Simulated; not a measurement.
# Na on Ta(110): change of the work function

Wanted: Δφ(θ) for Na/Ta(110), starting from the longbridge site.

Program: an electronic-structure code. Level of theory: plane-wave DFT, PBE, built-in PAW, in the first sound run; inputs show where later runs differ. Results are calculated unless marked as measured.

This is a report of a sequence of runs, with most program output left out.

## (1) Starting point

The cell holds 4 atoms: 4 Ta. Its edges and angles: a = 2.867 Å, b = 2.867 Å, c = 25.022 Å, α = 90.0°, β = 90.0°, γ = 70.5°. Vacuum lies along c.

## (2) The clean slab

The bare slab comes first, as the zero from which every change is counted. The two lowest layers are held at bulk places and the upper ones relax. The dipole correction removes the false field that a one-sided slab makes across the periodic vacuum, so each face gets a flat vacuum level of its own.

The input, input.yaml:

```yaml
crystal:
  lattice:
    - [2.3405234457, -1.655, 0.0]
    - [2.3405234457, 1.655, 0.0]
    - [0.0, 0.0, 25.0215703372]
  atoms:
    - { symbol: Ta, position: [0.0, 0.0, 0.3596896549] }
    - { symbol: Ta, position: [0.5, 0.5, 0.453229885] }
    - { symbol: Ta, position: [0.0, 0.0, 0.546770115] }
    - { symbol: Ta, position: [0.5, 0.5, 0.6403103451] }
kpoints:
  mp_grid: { grid: [11, 11, 1] }
hamiltonian:
  xc: pbe
scf:
  occupations: { method: fermi_dirac, width: 0.1 }
  convergence: { dr2_threshold: 1.0e-08 }
efield:
  axis: 3
  dipole_correction: true
  ramp_position: 0.97
  ramp_width: 0.06
relax:
  f_tol: 0.02
  max_steps: 60
  constraints: [{ sites: [0, 1] }]
output:
  write_potential: true
  write_density: true
  volumetric_format: npy
```

Started as:

```sh
$ dft run input.yaml --threads 4 --pin off --max-ram 12288MiB --backend cpu --events-out ev --progress --plain --runs-dir out
```

Wall time 15 s (4 threads of Arm Neoverse V1, shared host); peak memory 0.55 GiB.

Step by step:

| step | energy less that of the first step (eV) | largest force component (eV/Å) |
| --- | --- | --- |
| 1 | 0.0000 | 0.4103 |
| 2 | 0.0235 | 0.8002 |
| 3 | -0.0193 | 0.0148 |

Relaxation step 2 was tried and not accepted.

Forces are held to the 4 operations that the run works with; a distortion that breaks them can't arise in this run.

The atoms that moved most (Å):

| atom | dx | dy | dz | length |
| --- | --- | --- | --- | --- |
| Ta4 | 0.000 | 0.000 | -0.087 | 0.087 |

Final coordinates:

```xyz
4
Lattice="2.3405 -1.6550 0.0000 2.3405 1.6550 0.0000 0.0000 0.0000 25.0216" Properties=species:S:1:pos:R:3
Ta    0.0000    0.0000    9.0000
Ta    2.3405    0.0000   11.3405
Ta    0.0000    0.0000   13.6859
Ta    2.3405    0.0000   15.9349
```

This step gave:

```
energy at zero smearing        : -39726.7063 eV
work function, upper face      : 4.763 eV
work function, lower face      : 4.819 eV
dipole along the normal        : 0.002365 e·Å
step between the vacuum levels : -0.05524 eV
```

Running mean over 2.341 Å of the planar mean; the ramp of the sawtooth is left out. Electron's electrostatic potential energy less the Fermi level against z:

| z (Å) | electron's electrostatic potential energy less the Fermi level (eV) |
| --- | --- |
| 3.5 | 4.82 |
| 4.0 | 4.82 |
| 4.5 | 4.81 |
| 5.0 | 4.80 |
| 5.5 | 4.76 |
| 6.0 | 4.62 |
| 6.5 | 4.21 |
| 7.0 | 2.96 |
| 7.5 | -0.242 |
| 8.0 | -5.20 |
| 8.5 | -8.91 |
| 9.0 | -10.1 |
| 9.5 | -10.1 |
| 10.0 | -10.0 |
| 10.5 | -10.0 |
| 11.0 | -9.98 |
| 11.5 | -9.97 |
| 12.0 | -9.95 |
| 12.5 | -9.94 |
| 13.0 | -9.95 |
| 13.5 | -10.0 |
| 14.0 | -10.3 |
| 14.5 | -10.7 |
| 15.0 | -10.9 |
| 15.5 | -10.6 |
| 16.0 | -10.1 |
| 16.5 | -8.59 |
| 17.0 | -4.59 |
| 17.5 | 0.275 |
| 18.0 | 3.16 |
| 18.5 | 4.24 |
| 19.0 | 4.60 |
| 19.5 | 4.71 |
| 20.0 | 4.75 |
| 20.5 | 4.76 |
| 21.0 | 4.76 |
| 21.5 | 4.76 |

The relaxation took 3 steps and lowered the energy by 0.019 eV; the largest force on the free atoms ends at 0.015 eV/Å.

The work function of the upper face is 4.76 eV.

## (3) Adsorbate added, k-mesh 4×4×1, coverage 0.111 ML

System of this step: Na/Ta(110). The cell holds 37 atoms: 36 Ta and 1 Na. Cell: a = 8.600 Å, b = 8.600 Å, c = 28.051 Å, α = 90.0°, β = 90.0°, γ = 70.5°. Vacuum lies along c.

The clean slab as it ended is repeated in the plane and the adsorbate is set on one face; the cell's size fixes the coverage, and the k-mesh shrinks with it to keep the sampling density about even. Adsorbate and upper layers relax, since the dipole depends on the height.

The input, input.yaml:

```yaml
crystal:
  lattice:
    - [7.0215703371, -4.965, 0.0]
    - [7.0215703371, 4.965, 0.0]
    - [0.0, 0.0, 28.0506511798]
  atoms:
    - { symbol: Ta, position: [0.0, 0.0, 0.3208481665] }
    - { symbol: Ta, position: [0.1666666667, 0.1666666667, 0.4042873506] }
    - { symbol: Ta, position: [0.0, 0.0, 0.4878985716] }
    - { symbol: Ta, position: [0.1666666667, 0.1666666667, 0.5680767763] }
    - { symbol: Ta, position: [0.0, 0.3333333333, 0.3208481665] }
    - { symbol: Ta, position: [0.1666666667, 0.5, 0.4042873506] }
    - { symbol: Ta, position: [0.0, 0.3333333333, 0.4878985716] }
    - { symbol: Ta, position: [0.1666666667, 0.5, 0.5680767763] }
[... 25 atom lines left out ...]
    - { symbol: Ta, position: [0.8333333333, 0.8333333333, 0.4042873506] }
    - { symbol: Ta, position: [0.6666666667, 0.6666666667, 0.4878985716] }
    - { symbol: Ta, position: [0.8333333333, 0.8333333333, 0.5680767763] }
    - { symbol: Na, position: [0.0, 0.0, 0.6791518335] }
kpoints:
  mp_grid: { grid: [4, 4, 1] }
hamiltonian:
  xc: pbe
scf:
  occupations: { method: fermi_dirac, width: 0.1 }
  convergence: { dr2_threshold: 1.0e-08 }
efield:
  axis: 3
  dipole_correction: true
  ramp_position: 0.97
  ramp_width: 0.06
relax:
  f_tol: 0.02
  max_steps: 60
  constraints:
    - { sites: [0, 1, 4, 5, 8, 9, 12, 13, 16, 17, 20, 21, 24, 25, 28, 29, 32, 33] }
output:
  bader: true
  write_potential: true
  write_density: true
  volumetric_format: npy
```

The job ended after 13 min (4 threads; peak memory 10 GiB; 52 min of CPU time).

Relaxation path:

| step | energy less that of the first step (eV) | largest force component (eV/Å) |
| --- | --- | --- |
| 1 | 0.0000 | 0.5266 |
| 2 | -0.0254 | 0.4001 |
| 3 | -0.0981 | 0.0783 |
| 4 | -0.1014 | 0.0174 |

Forces are held to the 4 operations that the run works with; a distortion that breaks them can't arise in this run.

The atoms that moved most (Å):

| atom | dx | dy | dz | length |
| --- | --- | --- | --- | --- |
| Na37 | 0.000 | 0.000 | -0.316 | 0.316 |
| Ta32 | -0.005 | 0.000 | 0.020 | 0.020 |
| Ta24 | -0.005 | 0.000 | 0.020 | 0.020 |
| Ta16 | 0.005 | 0.000 | 0.020 | 0.020 |
| Ta8 | 0.005 | 0.000 | 0.020 | 0.020 |
| Ta23 | 0.000 | -0.011 | -0.016 | 0.019 |
| Ta31 | 0.000 | 0.011 | -0.016 | 0.019 |
| Ta36 | 0.005 | 0.000 | 0.018 | 0.018 |

Final coordinates:

```xyz
37
Lattice="7.0216 -4.9650 0.0000 7.0216 4.9650 0.0000 0.0000 0.0000 28.0507" Properties=species:S:1:pos:R:3
Ta    0.0000    0.0000    9.0000
Ta    2.3405    0.0000   11.3405
Ta    0.0000    0.0000   13.6785
Ta    2.3359    0.0000   15.9526
Ta    2.3405    1.6550    9.0000
Ta    4.6810    1.6550   11.3405
Ta    2.3401    1.6569   13.6871
Ta    4.6857    1.6553   15.9547
Ta    4.6810    3.3100    9.0000
Ta    7.0216    3.3100   11.3405
Ta    4.6815    3.3081   13.6871
Ta    7.0216    3.2982   15.9231
Ta    2.3405   -1.6550    9.0000
Ta    4.6810   -1.6550   11.3405
Ta    2.3401   -1.6569   13.6871
Ta    4.6857   -1.6553   15.9547
Ta    4.6810    0.0000    9.0000
Ta    7.0216    0.0000   11.3405
Ta    4.6809    0.0000   13.6845
Ta    7.0216    0.0000   15.9480
Ta    7.0216    1.6550    9.0000
Ta    9.3621    1.6550   11.3405
Ta    7.0216    1.6441   13.6698
Ta    9.3575    1.6553   15.9547
Ta    4.6810   -3.3100    9.0000
Ta    7.0216   -3.3100   11.3405
Ta    4.6815   -3.3081   13.6871
Ta    7.0216   -3.2982   15.9231
Ta    7.0216   -1.6550    9.0000
Ta    9.3621   -1.6550   11.3405
Ta    7.0216   -1.6441   13.6698
Ta    9.3575   -1.6553   15.9547
Ta    9.3621    0.0000    9.0000
Ta   11.7026    0.0000   11.3405
Ta    9.3623    0.0000   13.6845
Ta   11.7073    0.0000   15.9526
Na    0.0000    0.0000   18.7343
```

Numbers from this step:

```yaml
energy_at_zero_smearing: -359027.6049 eV
work_function_upper_face: 3.135 eV
work_function_lower_face: 4.802 eV
dipole_along_the_normal: 0.6425 e·Å
step_between_the_vacuum_levels: -1.667 eV
```

Running mean over 2.341 Å of the planar mean; the ramp of the sawtooth is left out. Table of electron's electrostatic potential energy less the Fermi level by z:

z (Å), electron's electrostatic potential energy less the Fermi level (eV) and a bar from the least value:
```
      3.5        4.8 ##############################
      4.0        4.8 ##############################
      4.5        4.8 ##############################
      5.0        4.8 ##############################
      5.5        4.7 ##############################
      6.0        4.6 ##############################
      6.5        4.2 #############################
      7.0        3.0 ##########################
      7.5       -0.3 ####################
      8.0       -5.2 ###########
      8.5       -8.9 ####
      9.0      -10.1 #
      9.5      -10.1 #
     10.0      -10.0 #
     10.5      -10.0 #
     11.0      -10.0 #
     11.5      -10.0 #
     12.0      -10.0 #
     12.5      -10.0 #
     13.0      -10.0 #
     13.5      -10.0 #
     14.0      -10.2 #
     14.5      -10.6 
     15.0      -10.7 
     15.5      -10.5 
     16.0      -10.1 #
     16.5       -8.7 ####
     17.0       -4.8 ###########
     17.5       -0.3 ####################
     18.0        2.1 #########################
     18.5        2.8 ##########################
     19.0        2.9 ##########################
     19.5        2.8 ##########################
     20.0        3.0 ##########################
     20.5        3.1 ###########################
     21.0        3.1 ###########################
     21.5        3.1 ###########################
     22.0        3.1 ###########################
     22.5        3.1 ###########################
     23.0        3.1 ###########################
     23.5        3.1 ###########################
     24.0        3.1 ###########################
     24.5        3.1 ###########################
```

The relaxation took 4 steps and lowered the energy by 0.10 eV; the largest force on the free atoms ends at 0.017 eV/Å.

The covered face has 3.13 eV, -1.63 eV against the clean one; the bare back face has moved by -0.02 eV, a measure of how thin the slab is.

## (4) The covered slab, k-mesh 6×6×1, coverage 0.25 ML

System of this step: Na/Ta(110). The cell holds 17 atoms: 16 Ta and 1 Na. Cell: a = 5.733 Å, b = 5.733 Å, c = 28.051 Å, α = 90.0°, β = 90.0°, γ = 70.5°. Vacuum lies along c.

Another coverage, to see how the dipoles act on each other as their distance changes.

The input, input.yaml:

```yaml
crystal:
  lattice:
    - [4.6810468914, -3.31, 0.0]
    - [4.6810468914, 3.31, 0.0]
    - [0.0, 0.0, 28.0506511798]
  atoms:
    - { symbol: Ta, position: [0.0, 0.0, 0.3208481665] }
    - { symbol: Ta, position: [0.25, 0.25, 0.4042873506] }
    - { symbol: Ta, position: [0.0, 0.0, 0.4878985716] }
    - { symbol: Ta, position: [0.25, 0.25, 0.5680767763] }
    - { symbol: Ta, position: [0.0, 0.5, 0.3208481665] }
    - { symbol: Ta, position: [0.25, 0.75, 0.4042873506] }
    - { symbol: Ta, position: [0.0, 0.5, 0.4878985716] }
    - { symbol: Ta, position: [0.25, 0.75, 0.5680767763] }
    - { symbol: Ta, position: [0.5, 0.0, 0.3208481665] }
    - { symbol: Ta, position: [0.75, 0.25, 0.4042873506] }
    - { symbol: Ta, position: [0.5, 0.0, 0.4878985716] }
    - { symbol: Ta, position: [0.75, 0.25, 0.5680767763] }
    - { symbol: Ta, position: [0.5, 0.5, 0.3208481665] }
    - { symbol: Ta, position: [0.75, 0.75, 0.4042873506] }
    - { symbol: Ta, position: [0.5, 0.5, 0.4878985716] }
    - { symbol: Ta, position: [0.75, 0.75, 0.5680767763] }
    - { symbol: Na, position: [0.0, 0.0, 0.6791518335] }
kpoints:
  mp_grid: { grid: [6, 6, 1] }
hamiltonian:
  xc: pbe
scf:
  occupations: { method: fermi_dirac, width: 0.1 }
  convergence: { dr2_threshold: 1.0e-08 }
efield:
  axis: 3
  dipole_correction: true
  ramp_position: 0.97
  ramp_width: 0.06
relax:
  f_tol: 0.02
  max_steps: 60
  constraints: [{ sites: [0, 1, 4, 5, 8, 9, 12, 13] }]
output:
  bader: true
  dos: { projected: true, e_range: [-8, 4] }
  write_potential: true
  write_density: true
  volumetric_format: npy
  elf: true
```

Run time: 5 min. Hardware: 4 threads; peak memory 3.1 GiB.

The steps of the relaxation:

| step | energy less that of the first step (eV) | largest force component (eV/Å) |
| --- | --- | --- |
| 1 | 0.0000 | 0.6136 |
| 2 | -0.0446 | 0.4887 |
| 3 | -0.1346 | 0.1614 |
| 4 | -0.1450 | 0.0570 |
| 5 | -0.1462 | 0.0106 |

Forces are held to the 4 operations that the run works with; a distortion that breaks them can't arise in this run.

The atoms that moved most (Å):

| atom | dx | dy | dz | length |
| --- | --- | --- | --- | --- |
| Na17 | 0.000 | 0.000 | -0.345 | 0.345 |
| Ta4 | -0.012 | 0.000 | 0.048 | 0.050 |
| Ta16 | 0.012 | 0.000 | 0.048 | 0.050 |
| Ta15 | 0.000 | 0.000 | -0.025 | 0.025 |
| Ta8 | 0.000 | -0.023 | 0.009 | 0.024 |
| Ta12 | 0.000 | 0.023 | 0.009 | 0.024 |

Final coordinates:

```xyz
17
Lattice="4.6810 -3.3100 0.0000 4.6810 3.3100 0.0000 0.0000 0.0000 28.0507" Properties=species:S:1:pos:R:3
Ta    0.0000    0.0000    9.0000
Ta    2.3405    0.0000   11.3405
Ta    0.0000    0.0000   13.6868
Ta    2.3289    0.0000   15.9831
Ta    2.3405    1.6550    9.0000
Ta    4.6810    1.6550   11.3405
Ta    2.3405    1.6550   13.6903
Ta    4.6810    1.6323   15.9438
Ta    2.3405   -1.6550    9.0000
Ta    4.6810   -1.6550   11.3405
Ta    2.3405   -1.6550   13.6903
Ta    4.6810   -1.6323   15.9438
Ta    4.6810    0.0000    9.0000
Ta    7.0216    0.0000   11.3405
Ta    4.6810    0.0000   13.6612
Ta    7.0332    0.0000   15.9831
Na    0.0000    0.0000   18.7058
```

This step gave:

```yaml
energy_at_zero_smearing: -160393.9934 eV
work_function_upper_face: 1.994 eV
work_function_lower_face: 4.782 eV
dipole_along_the_normal: 0.4776 e·Å
step_between_the_vacuum_levels: -2.789 eV
```

The density of states has structure finer than the step of the table below, so its rows give means over 0.25 eV, whole bins alone (the curve runs from -8 to 1.89 eV). Peaks (eV: height): -1.560: 46.7, -1.470: 43.7, -1.230: 44.7, -1.140: 32.1, -1.050: 35.5, -0.780: 29.8, -0.300: 29.9.

Table of density of states by energy, zero at the Fermi level; means over each step:

energy (eV), density of states (states/eV a cell) and a bar:
```
    -7.75        0.0 
    -7.50        0.2 
    -7.25        0.9 #
    -7.00        0.9 #
    -6.75        0.9 #
    -6.50        0.9 #
    -6.25        1.7 ##
    -6.00        2.3 ##
    -5.75        2.4 ##
    -5.50        2.5 ##
    -5.25        1.5 #
    -5.00        3.5 ###
    -4.75        4.7 ####
    -4.50        4.2 ####
    -4.25        6.9 ######
    -4.00        9.9 #########
    -3.75       11.5 ##########
    -3.50        9.4 ########
    -3.25       14.6 #############
    -3.00       18.3 ################
    -2.75       15.4 ##############
    -2.50       10.7 ##########
    -2.25       10.3 #########
    -2.00        7.5 #######
    -1.75        6.2 #####
    -1.50       33.4 ##############################
    -1.25       33.6 ##############################
    -1.00       24.8 ######################
    -0.75       25.2 #######################
    -0.50       23.0 #####################
    -0.25       26.1 #######################
     0.00       23.2 #####################
     0.25       18.6 #################
     0.50       11.6 ##########
     0.75       13.2 ############
     1.00       14.4 #############
     1.25       12.4 ###########
     1.50       12.2 ###########
     1.75       11.9 ###########
```

Projected DOS per atom over height of the atomic layer and energy from the Fermi level. Layers: Ta4 Ta4 Ta4 Ta4 Na from below.

Ten even steps from '_' (0.00 states/eV) to '@' (2.02 states/eV), each cell a mean:
```
==::..==::
--::::==--
==::::==::
++----==__
%%****##__
@@**++##__
%%##**@@::
##%%@@@@::
......::__
--------__
==++++==__
--======__
::----::__
..::::..__
........__
__________
__________
__________
__________
__________
__________
__________
```
Columns: height of the atomic layer (Å) from 9 to 18.7 (not evenly spaced); rows upwards: energy from the Fermi level (eV) from -7.96 to 1.84.

ELF in the ca plane at fractional y = 0.000, with atoms of Ta and Na within 0.2 Å of it. It is the smooth field of the valence electrons, not physical close to the nuclei.

Ten even steps from '0' (0.00) to '9' (0.68), each cell a mean:
```
79457656636958835765686158685000111000000000
95366545643798436654577215752001210000000000
43566445764343356654567510100001110000000000
45675445776444577654567741000111100000000000
43566445764343356654567765322111000000000000
95366545643798436654567765432110000000000000
79457656636958835765678765432100000000000000
59557656637826945765678765422100000000000000
97367556635999735654577765432110000000000000
64466445653575346654567765432210000000000000
44675445775433467654567763211111000000000000
45675445775433467654567620000011100000000000
63466445653575346644577302420001110000000000
97367556635999735655676138884000111000000000
49557656637816945765686166376100111000000000
```
Columns run along c (16.0 Å, from fractional 0.33 to 0.90 of the cell), rows up along a (5.7 Å). Atoms in or near the plane, at fractional coordinates: Ta at (0.49, 0.00), Ta at (0.49, 0.50), Na at (0.67, 0.00).

Electrostatic potential energy in the ca plane at fractional y = 0.000, with atoms of Ta and Na within 0.2 Å of it. With pseudopotentials it is smooth inside the atoms' cores, unlike the true potential.

Values in eV, 8 rows by 16 columns, each cell a mean:
```
-28   4   4  -5 -41 -12   5   6   3 -27  -2   6   7   7   7   7
 -1   4   2   4  -4   3   3   4   6   3   4   6   7   7   7   7
 -6   4   3   3 -12   0   3   4   8   7   7   7   7   7   7   7
-34   4   5  -7 -48 -17   5   6   8   8   7   7   7   7   7   7
-28   4   4  -5 -41 -13   5   6   8   8   7   7   7   7   7   7
 -1   4   2   4  -4   3   3   4   8   7   6   7   7   7   7   7
 -6   4   3   3 -12   0   4   4   6   0   3   6   7   7   7   7
-34   4   5  -7 -48 -16   5   6   2 -39  -5   5   7   7   7   7
```
Columns run along c (16.0 Å, from fractional 0.33 to 0.90 of the cell; values clipped at the 3rd and 97th percentile), rows up along a (5.7 Å). Atoms in or near the plane, at fractional coordinates: Ta at (0.49, 0.00), Ta at (0.49, 0.50), Na at (0.67, 0.00).

Valence density in the ca plane at fractional y = 0.000, with atoms of Ta and Na within 0.2 Å of it. It is the smooth field of the valence electrons, not physical close to the nuclei.

Values in units of 1e0 e/Å³, 8 rows by 16 columns, each cell a mean:
```
2.1 0.3 0.2 0.6 3.3 1.1 0.2 0.2 0.2 5.1 0.4 0.0 0.0 0.0 0.0 0.0
0.4 0.2 0.3 0.3 0.5 0.3 0.3 0.2 0.1 0.1 0.0 0.0 0.0 0.0 0.0 0.0
0.6 0.3 0.3 0.3 0.9 0.4 0.3 0.2 0.1 0.0 0.0 0.0 0.0 0.0 0.0 0.0
2.6 0.3 0.2 0.7 3.8 1.4 0.2 0.2 0.1 0.0 0.0 0.0 0.0 0.0 0.0 0.0
2.1 0.3 0.2 0.6 3.3 1.1 0.3 0.2 0.1 0.0 0.0 0.0 0.0 0.0 0.0 0.0
0.4 0.2 0.3 0.3 0.5 0.3 0.3 0.2 0.1 0.0 0.0 0.0 0.0 0.0 0.0 0.0
0.6 0.3 0.3 0.3 0.9 0.4 0.3 0.2 0.1 0.2 0.0 0.0 0.0 0.0 0.0 0.0
2.6 0.3 0.2 0.7 3.8 1.4 0.2 0.2 0.3 8.7 0.7 0.0 0.0 0.0 0.0 0.0
```
Columns run along c (16.0 Å, from fractional 0.33 to 0.90 of the cell), rows up along a (5.7 Å). Atoms in or near the plane, at fractional coordinates: Ta at (0.49, 0.00), Ta at (0.49, 0.50), Na at (0.67, 0.00).

The relaxation took 5 steps and lowered the energy by 0.15 eV; the largest force on the free atoms ends at 0.011 eV/Å.

By hand: a sheet of dipoles makes a step −p/(ε₀A) in the electron's potential. With e/ε₀ = 180.95 V·Å, p = 0.4776 e·Å and A = 30.99 Å², that is −180.95 × (0.4776) / 30.99 = -2.789 eV, and the two vacuum levels of the run differ by -2.789 eV.

The covered face has 1.99 eV, -2.77 eV against the clean one; the bare back face has moved by -0.04 eV, a measure of how thin the slab is.

(Part 1 of 3 ends here.)

[Logs are printed without paths, hosts, clocks, repeated set-up lines and the standing remarks that a program may print on its own settings, such as how far it seeks lower states.]

[Hosts, paths, dates, database ids (printed as entryN), source tags and the programs' standing remarks are cut or masked in the printed files.]

[Maps of the electrostatic potential energy from the program leave out the sawtooth potential of an applied field or a dipole correction, so their vacuum need not be flat; planar profiles and work functions include it.]
